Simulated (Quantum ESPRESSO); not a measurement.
# 1T-BiTeBr, 1 layer: a series in biaxial strain, part 2 of 7

Wanted: a table for 1T-BiTeBr, 1 layer against biaxial strain, and what can be fitted to it.

Quantum ESPRESSO 7.5; plane-wave DFT, PBE, GBRV ultrasoft pseudopotentials.

So far. Step 2 (Variable-cell relaxation of the reference):  The last row is no step: it is a fresh SCF in the final cell with a new plane-wave basis, +0 meV from the row before.

### Step 3. Relaxing the ions, -4 %

Contents of m0.relax.in:

```
&control
  prefix = 'm0.relax'
  outdir = './out'
  pseudo_dir = './pseudo'
  nstep = 40
  forc_conv_thr = 0.0003
  calculation = 'relax'
  tstress = .true.
/
&system
  ibrav = 0
  nat = 3
  ntyp = 3
  ecutwfc = 50
  ecutrho = 250
  occupations = 'smearing'
  smearing = 'fd'
  degauss = 0.002
/
&electrons
  conv_thr = 1e-09
  mixing_beta = 0.4
  electron_maxstep = 120
  mixing_mode = 'plain'
/
&ions
/
ATOMIC_SPECIES
  Br  79.9040  br_pbe_v1.4.uspp.F.UPF
  Bi  208.9804  bi_pbe_v1.uspp.F.UPF
  Te  127.6000  te_pbe_v1.uspp.F.UPF
CELL_PARAMETERS angstrom
  4.16974359360000 0.00000000000000 0.00000000000000
  -2.08487179680000 3.61110387936000 0.00000000000000
  0.00000000000000 0.00000000000000 18.11082310000000
ATOMIC_POSITIONS crystal
  Br  0.666666666700 0.333333333300 0.399134818900
  Bi  0.000000000000 0.000000000000 0.499599541000
  Te  0.333333333300 0.666666666700 0.596225239300
K_POINTS automatic
  12 12 1 0 0 0
```

The run is started by

```bash
$ OMP_NUM_THREADS=1 mpirun -n 4 pw.x -nk 4 -in m0.relax.in > m0.relax.out
```

The log of the run:

```text
[banner, memory and clock lines left out]
Program PWSCF v.7.5 starts
[citation notice left out]

[...]
Message from routine setup:
[...]
bravais-lattice index     =            0
     lattice parameter (alat)  =       7.8797  a.u.
     unit-cell volume          =    1840.2809 (a.u.)^3
     number of atoms/cell      =            3
     number of atomic types    =            3
     number of electrons       =        28.00
     number of Kohn-Sham states=           18
     kinetic-energy cutoff     =      50.0000  Ry
     charge density cutoff     =     250.0000  Ry
     scf convergence threshold =      1.0E-09
     mixing beta               =       0.4000
     number of iterations used =            8  plain     mixing
     energy convergence thresh.=      1.0E-04
     force convergence thresh. =      3.0E-04
     Exchange-correlation= SLA  PW   PBE  PBE
                           (   1   4   3   4   0   0   0)
     nstep                     =           40

[...]
PseudoPot. # 1 for Br read from file:
     ./pseudo/br_pbe_v1.4.uspp.F.UPF
     Pseudo is Ultrasoft + core correction, Zval =  7.0
     Generated by new atomic code, or converted to UPF format
     Using radial grid of  879 points,  6 beta functions with:
                l(1) =   0
                l(2) =   0
                l(3) =   1
                l(4) =   1
                l(5) =   2
                l(6) =   2
     Q(r) pseudized with  8 coefficients,  rinner =    1.100   1.100   1.100
                                                       1.100   1.100

     PseudoPot. # 2 for Bi read from file:
     ./pseudo/bi_pbe_v1.uspp.F.UPF
     Pseudo is Ultrasoft + core correction, Zval = 15.0
     Generated by new atomic code, or converted to UPF format
     Using radial grid of  899 points,  6 beta functions with:
                l(1) =   0
                l(2) =   0
                l(3) =   1
                l(4) =   1
                l(5) =   2
                l(6) =   2
     Q(r) pseudized with  6 coefficients,  rinner =    1.000   1.000   1.000
                                                       1.000   1.000

     PseudoPot. # 3 for Te read from file:
     ./pseudo/te_pbe_v1.uspp.F.UPF
     Pseudo is Ultrasoft + core correction, Zval =  6.0
     Generated by new atomic code, or converted to UPF format
     Using radial grid of  891 points,  5 beta functions with:
                l(1) =   0
                l(2) =   0
                l(3) =   1
                l(4) =   1
                l(5) =   2
     Q(r) pseudized with  6 coefficients,  rinner =    1.800   1.800   1.800
                                                       1.800   1.800

     atomic species   valence    mass     pseudopotential
     Br                7.00    79.90400     Br( 1.00)
     Bi               15.00   208.98040     Bi( 1.00)
     Te                6.00   127.60000     Te( 1.00)

      6 Sym. Ops. (no inversion) found

[...]
number of k points=    19  Fermi-Dirac smearing, width (Ry)=  0.0020
[...]
Dense  grid:   122837 G-vectors     FFT dimensions: (  40,  40, 180)

     Smooth grid:    87917 G-vectors     FFT dimensions: (  36,  36, 160)

     Check: negative core charge=   -0.000001

     Initial potential from superposition of free atoms

     starting charge      26.9997, renormalised to      28.0000

     negative rho (up, down):  4.660E-02 0.000E+00
     Starting wfcs are   17 randomized atomic wfcs +    1 random wfcs

     per-process dynamical memory:    93.1 Mb

     Self-consistent Calculation

     iteration #  1     ecut=    50.00 Ry     beta= 0.40
     Davidson diagonalization with overlap
     ethr =  1.00E-02,  avg # of iterations =  5.9

     negative rho (up, down):  4.452E-02 0.000E+00

     total energy              =    -258.66366860 Ry
     estimated scf accuracy    <       0.31168198 Ry

     iteration #  2     ecut=    50.00 Ry     beta= 0.40
[...]
negative rho (up, down):  4.476E-02 0.000E+00

[...]
total energy              =    -258.65694242 Ry
     estimated scf accuracy    <       0.35215355 Ry

     iteration #  3     ecut=    50.00 Ry     beta= 0.40
[...]
negative rho (up, down):  4.475E-02 0.000E+00

[...]
total energy              =    -258.70859465 Ry
     estimated scf accuracy    <       0.11205448 Ry

     iteration #  4     ecut=    50.00 Ry     beta= 0.40
[...]
negative rho (up, down):  4.481E-02 0.000E+00

[...]
total energy              =    -258.72155874 Ry
     estimated scf accuracy    <       0.00447481 Ry

     iteration #  5     ecut=    50.00 Ry     beta= 0.40
[...]
negative rho (up, down):  4.506E-02 0.000E+00

[...]
total energy              =    -258.72217196 Ry
     estimated scf accuracy    <       0.00059245 Ry

     iteration #  6     ecut=    50.00 Ry     beta= 0.40
[...]
negative rho (up, down):  4.506E-02 0.000E+00

[...]
total energy              =    -258.72226919 Ry
     estimated scf accuracy    <       0.00025456 Ry

[...]
iteration # 10     ecut=    50.00 Ry     beta= 0.40
[...]
negative rho (up, down):  4.508E-02 0.000E+00

[...]
total energy              =    -258.72228242 Ry
     estimated scf accuracy    <       0.00000002 Ry

     iteration # 11     ecut=    50.00 Ry     beta= 0.40
[...]
negative rho (up, down):  4.508E-02 0.000E+00

[...]
total energy              =    -258.72228249 Ry
     estimated scf accuracy    <       0.00000001 Ry

     iteration # 12     ecut=    50.00 Ry     beta= 0.40
[...]
negative rho (up, down):  4.508E-02 0.000E+00

[...]
total energy              =    -258.72228250 Ry
     estimated scf accuracy    <       0.00000001 Ry

     iteration # 13     ecut=    50.00 Ry     beta= 0.40
[...]
negative rho (up, down):  4.507E-02 0.000E+00

[...]
End of self-consistent calculation

          k = 0.0000 0.0000 0.0000 ( 11003 PWs)   bands (ev):

   -24.0998 -24.0998 -24.0810 -24.0756 -24.0756 -16.1496 -13.6947  -9.6958
    -3.6709  -3.3555  -3.3555  -2.1484  -1.8886  -1.8886   0.1030   1.0379
     1.0379   3.4210

[...]
The total energy is F=E-TS. E is the sum of the following terms:
     one-electron contribution =    -637.26076416 Ry
     hartree contribution      =     324.94435201 Ry
     xc contribution           =    -105.23114775 Ry
     ewald contribution        =     158.82527740 Ry

     convergence has been achieved in  13 iterations

     negative rho (up, down):  4.507E-02 0.000E+00

     Forces acting on atoms (cartesian axes, Ry/au):

     atom    1 type  1   force =     0.00000000    0.00000000   -0.01676483
     atom    2 type  2   force =     0.00000000    0.00000000   -0.00831653
     atom    3 type  3   force =     0.00000000    0.00000000    0.02508137

     Total force =     0.031294     Total SCF correction =     0.000063

     Computing stress (Cartesian axis) and pressure

     negative rho (up, down):  4.507E-02 0.000E+00
          total   stress  (Ry/bohr**3)                   (kbar)     P=       14.31
   0.00010791  -0.00000000   0.00000000           15.87       -0.00        0.00
   0.00000000   0.00010791  -0.00000000            0.00       15.87       -0.00
   0.00000000  -0.00000000   0.00007601            0.00       -0.00       11.18

     BFGS Geometry Optimization
     Energy error            =      9.8E-04 Ry
     Gradient error          =      2.5E-02 Ry/Bohr

     number of scf cycles    =   1
     number of bfgs steps    =   0

     energy             new  =    -258.7222824986 Ry

     new trust radius        =       0.0250813669 bohr
     new conv_thr            =       0.0000000010 Ry

ATOMIC_POSITIONS (crystal)
Br               0.6666666667        0.3333333333        0.3986449699
Bi               0.0000000000        0.0000000000        0.4993565416
Te               0.3333333333        0.6666666667        0.5969580877

[...]
NEW-OLD atomic charge density approx. for the potential

     Check: negative core charge=   -0.000001

     negative rho (up, down):  4.485E-02 0.000E+00

     per-process dynamical memory:    99.9 Mb

[...]
!    total energy              =    -258.72316474 Ry
[...]
Total force =     0.025361     Total SCF correction =     0.000035
[...]
number of bfgs steps    =   1
[...]
energy             new  =    -258.7231647418 Ry
[...]
WARNING: bfgs curvature condition failed, Theta= 0.998
     new trust radius        =       0.0275895036 bohr
[...]
!    total energy              =    -258.72396372 Ry
[...]
Total force =     0.019819     Total SCF correction =     0.000006
[...]
number of bfgs steps    =   2
[...]
energy             new  =    -258.7239637202 Ry
[...]
new trust radius        =       0.0413842554 bohr
[...]
!    total energy              =    -258.72484424 Ry
[...]
Total force =     0.013132     Total SCF correction =     0.000005
[...]
number of bfgs steps    =   3
[...]
energy             new  =    -258.7248442385 Ry
[...]
new trust radius        =       0.0620763832 bohr
[...]
!    total energy              =    -258.72544633 Ry
[...]
Total force =     0.008754     Total SCF correction =     0.000019
[...]
number of bfgs steps    =   4
[...]
energy             new  =    -258.7254463312 Ry
[...]
new trust radius        =       0.0150061324 bohr
[...]
!    total energy              =    -258.72552065 Ry
[...]
Total force =     0.006670     Total SCF correction =     0.000014
[...]
number of bfgs steps    =   5
[...]
energy             new  =    -258.7255206526 Ry
[...]
new trust radius        =       0.0158046800 bohr
[...]
!    total energy              =    -258.72558415 Ry
[...]
Total force =     0.001835     Total SCF correction =     0.000007
[...]
number of bfgs steps    =   6
[...]
energy             new  =    -258.7255841495 Ry
[...]
new trust radius        =       0.0034223250 bohr
[...]
Self-consistent Calculation

     iteration #  1     ecut=    50.00 Ry     beta= 0.40
     Davidson diagonalization with overlap
     ethr =  1.00E-06,  avg # of iterations =  3.0

     Threshold (ethr) on eigenvalues was too large:
     Diagonalizing with lowered threshold

     Davidson diagonalization with overlap
     ethr =  7.49E-09,  avg # of iterations =  3.6

     negative rho (up, down):  4.505E-02 0.000E+00

     total energy              =    -258.72558841 Ry
     estimated scf accuracy    <       0.00000152 Ry

[...]
iteration #  8     ecut=    50.00 Ry     beta= 0.40
[...]
negative rho (up, down):  4.504E-02 0.000E+00

[...]
End of self-consistent calculation

          k = 0.0000 0.0000 0.0000 ( 11003 PWs)   bands (ev):

   -24.1604 -24.1604 -24.1389 -24.1322 -24.1322 -15.9505 -13.5898  -9.9007
    -3.7221  -3.1478  -3.1478  -2.1917  -1.7535  -1.7535   0.2264   0.9982
     0.9982   3.3856

          k = 0.0000 0.0962 0.0000 ( 10981 PWs)   bands (ev):

   -24.1607 -24.1587 -24.1380 -24.1333 -24.1324 -15.9233 -13.5384  -9.9289
    -3.7560  -3.4089  -3.2144  -2.4347  -1.8354  -1.7788   0.5587   0.9748
     1.1088   3.4915

[...]
the Fermi energy is    -0.7072 ev

!    total energy              =    -258.72558907 Ry
     estimated scf accuracy    <          5.7E-13 Ry
     smearing contrib. (-TS)   =      -0.00000000 Ry
     internal energy E=F+TS    =    -258.72558907 Ry

     The total energy is F=E-TS. E is the sum of the following terms:
     one-electron contribution =    -623.11080333 Ry
     hartree contribution      =     317.85501227 Ry
     xc contribution           =    -105.16490797 Ry
     ewald contribution        =     151.69510996 Ry

     convergence has been achieved in   8 iterations

     negative rho (up, down):  4.504E-02 0.000E+00

     Forces acting on atoms (cartesian axes, Ry/au):

     atom    1 type  1   force =     0.00000000    0.00000000    0.00009987
     atom    2 type  2   force =     0.00000000   -0.00000000    0.00015865
     atom    3 type  3   force =     0.00000000    0.00000000   -0.00025852

     Total force =     0.000319     Total SCF correction =     0.000001

     Computing stress (Cartesian axis) and pressure

     negative rho (up, down):  4.504E-02 0.000E+00
          total   stress  (Ry/bohr**3)                   (kbar)     P=        6.01
   0.00006168   0.00000000   0.00000000            9.07        0.00        0.00
  -0.00000000   0.00006168   0.00000000           -0.00        9.07        0.00
   0.00000000   0.00000000  -0.00000083            0.00        0.00       -0.12

     Energy error            =      4.9E-06 Ry
     Gradient error          =      2.6E-04 Ry/Bohr

     bfgs converged in   8 scf cycles and   7 bfgs steps
     (criteria: energy <  1.0E-04 Ry, force <  3.0E-04 Ry/Bohr)

     End of BFGS Geometry Optimization

     Final energy             =    -258.7255890700 Ry

     File ./out/m0.relax.bfgs deleted, as requested
Begin final coordinates

ATOMIC_POSITIONS (crystal)
Br               0.6666666667        0.3333333333        0.3942060608
Bi              -0.0000000000       -0.0000000000        0.4998361116
Te               0.3333333333        0.6666666667        0.6009174268
End final coordinates

[...]
```

Wall time 3.5 min (4 MPI ranks of Arm Neoverse V1, shared host); peak memory 0.84 GiB; 14 min of CPU time.

Step by step:

```csv
step,energy less that of the first step (eV),largest force (eV/Å)
1,0.0000,0.6449
2,-0.0120,0.5024
3,-0.0229,0.3613
4,-0.0349,0.2728
5,-0.0430,0.1814
6,-0.0441,0.1400
7,-0.0449,0.0347
8,-0.0450,0.0066
```

The atoms that moved most (Å):

```csv
atom,dx,dy,dz,length
Br1,0.000,0.000,-0.089,0.089
Te3,0.000,0.000,0.085,0.085
```

Final coordinates:

```xyz
3
Lattice="4.1697 0.0000 0.0000 -2.0849 3.6111 0.0000 0.0000 0.0000 18.1108" Properties=species:S:1:pos:R:3
Br    2.0849    1.2037    7.1394
Bi    0.0000    0.0000    9.0524
Te    0.0000    2.4074   10.8831
```

The relaxation lowers the energy by 15 meV an atom.

Read from the output:

| Quantity | Value |
| --- | --- |
| free energy | -3520.1410 eV |
| Fermi energy | -0.7072 eV |

[end of part 2 of 7]

[Logs are printed without paths, hosts, clocks, repeated set-up lines and the standing remarks that a program may print on its own settings, such as how far it seeks lower states.]

[Hosts, paths, dates, database ids (printed as entryN), source tags and the programs' standing remarks are cut or masked in the printed files.]

[Maps of the electrostatic potential energy from the unnamed code leave out the sawtooth potential of an applied field or a dipole correction, so their vacuum need not be flat; planar profiles and work functions include it.]
